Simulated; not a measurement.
# FeCo/KZnF3/FeCo: the effect of an inserted layer, part 7 of 11

Aim: how does a layer inserted at one face change the conductance of FeCo/KZnF3/FeCo? Both electrodes are FeCo B2(001) sqrt2 x sqrt2; the barrier is KZnF3 perovskite(001) (ZnF2 and ZnF2 faces). In the first transport cell, after relaxation, the nearest pair of electrode and barrier is Co–F at 2.12 Å, along the normal, at the lower face and Co–F at 2.12 Å, along the normal, at the upper one. Added layers are forced onto the same net, whatever their own spacing. A cell of one octahedron a layer forbids their tilts. All share a net of side 4.068 Å, which strains the lower electrode by +1.3 % and the barrier by -1.3 %, against typed lattice constants near PBE's. The first steps treat the bulk electrodes alone.

PBE DFT, plane waves, PAW files (the session's first sound run).

So far. Step 6 (Conductance with antiparallel moments, 73 atoms …): G = 1.1e10 S/m² (1/G = 88.1 Ω µm²), 0.057 times the parallel value. The largest error estimate is 68 %, from the mesh across the current. In the worse lead the potential repeats within 23 meV, which the program lets pass, though it still puts 49 % of error on the junction's conductance through them. The magnetoresistance is (2.0e11 − 1.1e10) / 1.1e10 = 1700 %, on conductances with error estimates of 632 and 68 %.

The structure was built from a prototype and need not be the compound's stable phase.

### Step 8. T(E) of the junction, inserted 2 monolayer of Al at the left face, gap between the electrodes 17.64 Å

This step: PBE DFT, plane waves, PAW files; ballistic transmission by layer matching between semi-infinite leads.

System of this step: FeCo/2 monolayer of Al/KZnF3/FeCo. The cell holds 77 atoms: 32 Co, 28 Fe, 4 Al, 8 F, 3 Zn and 2 K. Its edges and angles: a = 4.068 Å, b = 4.068 Å, c = 70.736 Å, α = 90.0°, β = 90.0°, γ = 90.0°. Regions: left electrode, 30 atoms (16 Co and 14 Fe); barrier, 17 atoms (4 Al, 8 F, 3 Zn and 2 K); right electrode, 30 atoms (16 Co and 14 Fe). Vacuum lies along c.

A wide window again for the changed junction, to set beside the clean one.

Contents of input.yaml:

```yaml
crystal:
  lattice:
    - [4.068, 0.0, 0.0]
    - [0.0, 4.068, 0.0]
    - [0.0, 0.0, 70.7358779721]
  atoms:
    - { symbol: Co, position: [0.5, 0.0, 0.0989596821], spin: 1.7 }
    - { symbol: Co, position: [0.0, 0.5, 0.0989596821], spin: 1.7 }
    - { symbol: Fe, position: [0.0, 0.0, 0.1187916546], spin: 2.4 }
    - { symbol: Fe, position: [0.5, 0.5, 0.1187916546], spin: 2.4 }
    - { symbol: Co, position: [0.5, 0.0, 0.138623627], spin: 1.7 }
    - { symbol: Co, position: [0.0, 0.5, 0.138623627], spin: 1.7 }
    - { symbol: Fe, position: [0.0, 0.0, 0.1584555994], spin: 2.4 }
    - { symbol: Fe, position: [0.5, 0.5, 0.1584555994], spin: 2.4 }
    - { symbol: Co, position: [0.5, 0.0, 0.1782875718], spin: 1.7 }
    - { symbol: Co, position: [0.0, 0.5, 0.1782875718], spin: 1.7 }
    - { symbol: Fe, position: [0.0, 0.0, 0.1981195443], spin: 2.4 }
    - { symbol: Fe, position: [0.5, 0.5, 0.1981195443], spin: 2.4 }
    - { symbol: Co, position: [0.5, 0.0, 0.2179515167], spin: 1.7 }
    - { symbol: Co, position: [0.0, 0.5, 0.2179515167], spin: 1.7 }
    - { symbol: Fe, position: [0.0, 0.0, 0.2377834891], spin: 2.4 }
    - { symbol: Fe, position: [0.5, 0.5, 0.2377834891], spin: 2.4 }
    - { symbol: Co, position: [0.5, 0.0, 0.2576154616], spin: 1.7 }
    - { symbol: Co, position: [0.0, 0.5, 0.2576154616], spin: 1.7 }
    - { symbol: Fe, position: [0.0, 0.0, 0.277447434], spin: 2.4 }
    - { symbol: Fe, position: [0.5, 0.5, 0.277447434], spin: 2.4 }
    - { symbol: Co, position: [0.5, 0.0, 0.2972794064], spin: 1.7 }
    - { symbol: Co, position: [0.0, 0.5, 0.2972794064], spin: 1.7 }
    - { symbol: Fe, position: [0.0, 0.0, 0.3171113788], spin: 2.4 }
    - { symbol: Fe, position: [0.5, 0.5, 0.3171113788], spin: 2.4 }
    - { symbol: Co, position: [0.5, 0.0, 0.3369433513], spin: 1.7 }
    - { symbol: Co, position: [0.0, 0.5, 0.3369433513], spin: 1.7 }
    - { symbol: Fe, position: [0.0, 0.0, 0.3567753237], spin: 2.4 }
    - { symbol: Fe, position: [0.5, 0.5, 0.3567753237], spin: 2.4 }
    - { symbol: Co, position: [0.5, 0.0, 0.3762155487], spin: 1.7 }
    - { symbol: Co, position: [0.0, 0.5, 0.3762155487], spin: 1.7 }
    - { symbol: Al, position: [0.0, 0.0, 0.3967447419] }
    - { symbol: Al, position: [0.5, 0.5, 0.3962424336] }
    - { symbol: Al, position: [0.5, 0.0, 0.4245724479] }
    - { symbol: Al, position: [0.0, 0.5, 0.4245724479] }
    - { symbol: F, position: [0.5, 0.0, 0.4527606391] }
    - { symbol: F, position: [0.0, 0.5, 0.4527606391] }
    - { symbol: Zn, position: [0.5, 0.5, 0.4597508421] }
    - { symbol: F, position: [0.5, 0.5, 0.4868100647] }
    - { symbol: K, position: [0.0, 0.0, 0.4977026633] }
    - { symbol: F, position: [0.5, 0.0, 0.5227249286] }
    - { symbol: F, position: [0.0, 0.5, 0.5227249286] }
    - { symbol: Zn, position: [0.5, 0.5, 0.5293371131] }
    - { symbol: F, position: [0.5, 0.5, 0.5563277113] }
    - { symbol: K, position: [0.0, 0.0, 0.5672946665] }
    - { symbol: F, position: [0.5, 0.0, 0.5929895297] }
    - { symbol: F, position: [0.0, 0.5, 0.5929895297] }
    - { symbol: Zn, position: [0.5, 0.5, 0.6030901264] }
    - { symbol: Co, position: [0.5, 0.0, 0.6255666546], spin: 1.7 }
    - { symbol: Co, position: [0.0, 0.5, 0.6255666546], spin: 1.7 }
    - { symbol: Fe, position: [0.0, 0.0, 0.6432246763], spin: 2.4 }
    - { symbol: Fe, position: [0.5, 0.5, 0.6432246763], spin: 2.4 }
    - { symbol: Co, position: [0.5, 0.0, 0.6630566487], spin: 1.7 }
    - { symbol: Co, position: [0.0, 0.5, 0.6630566487], spin: 1.7 }
    - { symbol: Fe, position: [0.0, 0.0, 0.6828886212], spin: 2.4 }
    - { symbol: Fe, position: [0.5, 0.5, 0.6828886212], spin: 2.4 }
    - { symbol: Co, position: [0.5, 0.0, 0.7027205936], spin: 1.7 }
    - { symbol: Co, position: [0.0, 0.5, 0.7027205936], spin: 1.7 }
    - { symbol: Fe, position: [0.0, 0.0, 0.722552566], spin: 2.4 }
    - { symbol: Fe, position: [0.5, 0.5, 0.722552566], spin: 2.4 }
    - { symbol: Co, position: [0.5, 0.0, 0.7423845384], spin: 1.7 }
    - { symbol: Co, position: [0.0, 0.5, 0.7423845384], spin: 1.7 }
    - { symbol: Fe, position: [0.0, 0.0, 0.7622165109], spin: 2.4 }
    - { symbol: Fe, position: [0.5, 0.5, 0.7622165109], spin: 2.4 }
    - { symbol: Co, position: [0.5, 0.0, 0.7820484833], spin: 1.7 }
    - { symbol: Co, position: [0.0, 0.5, 0.7820484833], spin: 1.7 }
    - { symbol: Fe, position: [0.0, 0.0, 0.8018804557], spin: 2.4 }
    - { symbol: Fe, position: [0.5, 0.5, 0.8018804557], spin: 2.4 }
    - { symbol: Co, position: [0.5, 0.0, 0.8217124282], spin: 1.7 }
    - { symbol: Co, position: [0.0, 0.5, 0.8217124282], spin: 1.7 }
    - { symbol: Fe, position: [0.0, 0.0, 0.8415444006], spin: 2.4 }
    - { symbol: Fe, position: [0.5, 0.5, 0.8415444006], spin: 2.4 }
    - { symbol: Co, position: [0.5, 0.0, 0.861376373], spin: 1.7 }
    - { symbol: Co, position: [0.0, 0.5, 0.861376373], spin: 1.7 }
    - { symbol: Fe, position: [0.0, 0.0, 0.8812083454], spin: 2.4 }
    - { symbol: Fe, position: [0.5, 0.5, 0.8812083454], spin: 2.4 }
    - { symbol: Co, position: [0.5, 0.0, 0.9010403179], spin: 1.7 }
    - { symbol: Co, position: [0.0, 0.5, 0.9010403179], spin: 1.7 }
magnetization:
  spin_polarized: true
kpoints:
  mp_grid: { grid: [8, 8, 1] }
scf:
  occupations: { method: fermi_dirac, width: 0.1 }
  max_iter: 150
hamiltonian:
  xc: pbe
output:
  transmission:
    kmesh: [8, 8]
    e_range: [-4, 2]
    de: 0.1
    leads: [[12, 16], [61, 65]]
  dos: { projected: true, e_range: [-6, 5], de: 0.05 }
  write_potential: true
  write_density: true
  volumetric_format: npy
  elf: true
```

Run with:

```sh
$ dft run input.yaml --threads 8 --pin off --max-ram 40960MiB --backend cuda --events-out ev --progress --plain --runs-dir out
```

Numbers of over 12 decimals in the logs are rounded to 6 here.

The program printed:

```text
[...]
Crystal: 77 atoms, lattice volume = 1170.581 Å³
Basis set: ecut = 420 eV, 22965 PW (Γ)
Bands: 742, of which v1, the nominal top of the filled ones, is band 557 counted from 1 (556 counted from 0)
Symmetry: 8 space group operations
[...]
k-points: 15 of 64
[...]
Starting moments: Σ|m| = 121.6 μB on 60 of 77 sites
[...]
SCF iter   1: F=—  HF=-311137.933960 eV  |F-HF|=—  |Δ(HF+E_count)|=         —  Δρ=9.40e-2 (↑3.33e-2 ↓9.40e-2)  dr2=1.69e2  dr2_m=3.31e1  M=135.967 μB ∫|m|=138.266 μB  β_m=0.30  ethr=3.10e-3  ⟨swp⟩=6.3  Hψ=87549  notcnv=0  defer=1623
[...]
SCF iter   5: F=—  HF=-311146.968371 eV  |F-HF|=—  |Δ(HF+E_count)|=    3.14e0  Δρ=4.37e-3 (↑4.37e-3 ↓4.11e-3)  dr2=1.01e0  dr2_m=4.45e-2  M=132.348 μB ∫|m|=140.501 μB  β_m=0.50  ethr=5.96e-4  ⟨swp⟩=2.1  Hψ=34031  notcnv=0  defer=2664
[...]
SCF 1 converged in 17 iterations: F = -311147.048153 eV  dr2 = 8.34e-9
[...]
SCF converged after 17 iterations
[...]
--- Transmission ---
  basis      : 145 plane waves across, 74 finite elements along
  points     : 15, standing for a mesh of 8 x 8
  on the GPU : 15 up, 15 down of these points
[...]
channels       : 2.296875e0 up, 1.703125e0 down
[...]
slowest decay  : 0.0332 /Å at (0.3750, 0.1250)
[...]
channels       : 2.296875e0 up, 1.703125e0 down
[...]
slowest decay  : 0.0262 /Å at (0.3750, 0.1250)
  junction   : crystal 0 to crystal 1, 16.12 to 53.21 Å
    transmission   : 5.493192e-4 up, 1.708392e-4 down
[...]
```

The job ended after 90 s (1 × NVIDIA GB200 with 8 threads of Arm Neoverse V2, shared host; peak memory 12 GiB).

Numbers from this step:

```
free energy                                : -311147.0482 eV
Fermi energy                               : 11.45 eV
magnetization                              : 131.9 μB
absolute magnetization                     : 140.6 μB
transmission at the Fermi level, spin up   : 5.49e-4
transmission at the Fermi level, spin down : 1.71e-4
potential step in the lower lead           : 22.6 meV
potential step in the upper lead           : 5.3 meV
```

Each spin. Table of transmission, zone mean by energy, zero at the Fermi level:

| energy (eV) | transmission, up | transmission, down |
| --- | --- | --- |
| -4.00 | 3.2e-4 | 1.5e-4 |
| -3.80 | 2.7e-5 | 2.3e-5 |
| -3.70 | 1.7e-5 | 1.1e-5 |
| -3.50 | 1.5e-4 | 6.7e-6 |
| -3.40 | 2.6e-6 | 5.7e-6 |
| -3.20 | 5.7e-6 | 5.3e-6 |
| -3.00 | 3.1e-6 | 1.3e-7 |
| -2.90 | 2.1e-6 | 2.8e-8 |
| -2.70 | 1.3e-6 | 5.6e-9 |
| -2.50 | 6.7e-7 | 3.2e-8 |
| -2.40 | 2.5e-7 | 5.6e-8 |
| -2.20 | 1.6e-7 | 1.0e-7 |
| -2.10 | 1.1e-7 | 2.3e-8 |
| -1.90 | 3.5e-7 | 3.4e-9 |
| -1.70 | 1.3e-6 | 7.0e-9 |
| -1.60 | 4.8e-6 | 8.9e-9 |
| -1.40 | 3.6e-5 | 2.4e-8 |
| -1.20 | 5.2e-4 | 2.2e-7 |
| -1.10 | 8.4e-4 | 2.6e-7 |
| -0.90 | 6.8e-4 | 2.2e-7 |
| -0.80 | 7.0e-4 | 1.4e-5 |
| -0.60 | 1.5e-5 | 4.3e-9 |
| -0.40 | 1.1e-4 | 1.1e-8 |
| -0.30 | 4.7e-4 | 6.0e-7 |
| -0.10 | 5.1e-4 | 1.4e-8 |
| 0.00 | 5.5e-4 | 1.7e-4 |
| 0.10 | 0.00145 | 8.5e-5 |
| 0.20 | 0.00195 | 5.2e-4 |
| 0.40 | 0.00302 | 4.0e-5 |
| 0.50 | 0.00501 | 2.2e-4 |
| 0.70 | 0.0209 | 0.00429 |
| 0.90 | 0.0539 | 0.0174 |
| 1.00 | 0.0484 | 0.0388 |
| 1.20 | 0.0509 | 0.0209 |
| 1.40 | 0.0201 | 0.00148 |
| 1.50 | 0.0349 | 0.0309 |
| 1.60 | 0.0576 | 0.0127 |
| 1.70 | 0.0537 | 1.6e-4 |
| 1.80 | 0.0551 | 2.6e-4 |
| 2.00 | 0.0317 | 5.6e-4 |

Each spin. Table of open channels, zone mean by energy, zero at the Fermi level:

| energy (eV) | lower lead, up | upper lead, up | lower lead, down | upper lead, down |
| --- | --- | --- | --- | --- |
| -4.00 | 3.58 | 3.58 | 2.23 | 2.23 |
| -3.80 | 3.78 | 3.66 | 2.48 | 2.48 |
| -3.50 | 4.17 | 4.30 | 2.48 | 2.48 |
| -3.30 | 6.61 | 6.48 | 2.70 | 2.70 |
| -3.00 | 3.59 | 3.59 | 2.36 | 2.36 |
| -2.80 | 3.38 | 3.38 | 1.48 | 1.48 |
| -2.60 | 3.25 | 3.25 | 1.02 | 1.02 |
| -2.30 | 2.59 | 2.59 | 3.19 | 3.19 |
| -2.10 | 5.22 | 5.22 | 4.55 | 4.55 |
| -1.80 | 5.64 | 5.52 | 4.48 | 4.61 |
| -1.60 | 4.72 | 4.72 | 5.27 | 5.27 |
| -1.40 | 4.16 | 4.16 | 5.06 | 5.06 |
| -1.10 | 4.28 | 4.28 | 2.36 | 2.36 |
| -0.90 | 4.06 | 4.06 | 2.06 | 2.06 |
| -0.60 | 1.88 | 1.88 | 0.812 | 0.812 |
| -0.40 | 1.77 | 1.77 | 0.562 | 0.562 |
| -0.20 | 1.92 | 1.98 | 0.859 | 0.859 |
| 0.00 | 2.30 | 2.30 | 1.70 | 1.70 |
| 0.10 | 2.17 | 2.17 | 2.45 | 2.45 |
| 0.30 | 2.36 | 2.36 | 4.45 | 4.45 |
| 0.60 | 2.48 | 2.48 | 5.39 | 5.39 |
| 0.80 | 2.61 | 2.61 | 4.47 | 4.41 |
| 1.00 | 2.67 | 2.67 | 3.73 | 3.73 |
| 1.30 | 2.42 | 2.42 | 4.02 | 4.02 |
| 1.50 | 2.48 | 2.48 | 4.20 | 4.20 |
| 1.80 | 2.61 | 2.61 | 1.5 | 1.5 |
| 2.00 | 2.36 | 2.36 | 1.62 | 1.62 |

Transmission over k1 and k2. At 0.0000 eV from the Fermi level, spin up; zeros and values more than six decades under the largest are shown at that floor.

log10 of the mean of each cell; the least values stand at a floor. Values, 8 rows by 8 columns:
```
-7.2 -7.5 -6.5 -6.8 -5.8 -6.8 -6.5 -7.5
-8.4 -6.5 -6.0 -3.8 -3.3 -3.8 -6.0 -6.5
-8.1 -6.8 -3.8 -2.5 -2.4 -2.5 -3.8 -6.8
-8.4 -5.8 -3.3 -2.4 -2.6 -2.4 -3.3 -5.8
-8.1 -6.8 -3.8 -2.5 -2.4 -2.5 -3.8 -6.8
-8.4 -6.5 -6.0 -3.8 -3.3 -3.8 -6.0 -6.5
-7.2 -7.5 -6.5 -6.8 -5.8 -6.8 -6.5 -7.5
-8.4 -7.2 -8.4 -8.1 -8.4 -8.1 -8.4 -7.2
```
Columns: k1 (b1) from -0.5 to 0.375; rows upwards: k2 (b2) from -0.5 to 0.375.

Transmission over k1 and k2. At 0.0000 eV from the Fermi level, spin dn; zeros and values more than six decades under the largest are shown at that floor.

log10 of the mean of each cell; the least values stand at a floor. Values, 8 rows by 8 columns:
```
-8.6 -8.6 -8.6 -8.6 -8.6 -8.6 -8.6 -8.6
-8.6 -8.6 -8.6 -7.7 -8.6 -7.7 -8.6 -8.6
-8.6 -8.6 -7.7 -2.6 -8.6 -2.6 -7.7 -8.6
-8.6 -8.6 -8.6 -8.6 -8.6 -8.6 -8.6 -8.6
-8.6 -8.6 -7.7 -2.6 -8.6 -2.6 -7.7 -8.6
-8.6 -8.6 -8.6 -7.7 -8.6 -7.7 -8.6 -8.6
-8.6 -8.6 -8.6 -8.6 -8.6 -8.6 -8.6 -8.6
-8.6 -8.6 -8.6 -8.6 -8.6 -8.6 -8.6 -8.6
```
Columns: k1 (b1) from -0.5 to 0.375; rows upwards: k2 (b2) from -0.5 to 0.375.

Projected DOS an atom over height of the atomic layer and energy from the Fermi level. Layers: Co2 Fe2 Co2 Fe2 Co2 Fe2 Co2 Fe2 Co2 Fe2 Co2 Fe2 Co2 Fe2 Co2 Al2 Al2 F2 Zn F K F2 Zn F K F2 Zn Co2 Fe2 Co2 Fe2 Co2 Fe2 Co2 Fe2 Co2 Fe2 Co2 Fe2 Co2 Fe2 Co2; projections on atoms miss part of the total, and the computed bands can run out at the top of the range; a column is the mean of 3 neighbouring layers, the last of those left over.

Ten even steps from '_' (0.00 states/eV) to '@' (3.74 states/eV), each cell a mean:
```
____________________________
____________________________
____________________________
____________________________
____________________________
____________________________
..........________..........
------==::________==--------
++========________========++
..--::--::________..--::--..
::______..________..______::
--......::________==..::..--
++======++________++======++
@@%%%%%%%%________%%%%%%%%@@
++****++++________==++**++++
--::::::--________--::::::--
====++++==________==++++++==
--========____..__--======--
::::::::::____%%::::::::::::
..::::::::__::--::..::::::..
__........__**::..__......__
__________....::::__________
```
Columns: height of the atomic layer (Å) from 8.4 to 62.3 (not evenly spaced); rows upwards: energy from the Fermi level (eV) from -6 to 5.

At the Fermi level the transmission is 5.5e-4 (up) and 1.7e-4 (down), as a zone mean for one spin on this coarse mesh. In the worse lead the potential repeats within 23 meV, which the program lets pass.

(Part 7 of 11 ends here.)

[Logs are printed without paths, hosts, clocks, repeated set-up lines and the standing remarks that a program may print on its own settings, such as how far it seeks lower states.]

[Hosts, paths, dates, database ids (printed as entryN), source tags and the programs' standing remarks are cut or masked in the printed files.]
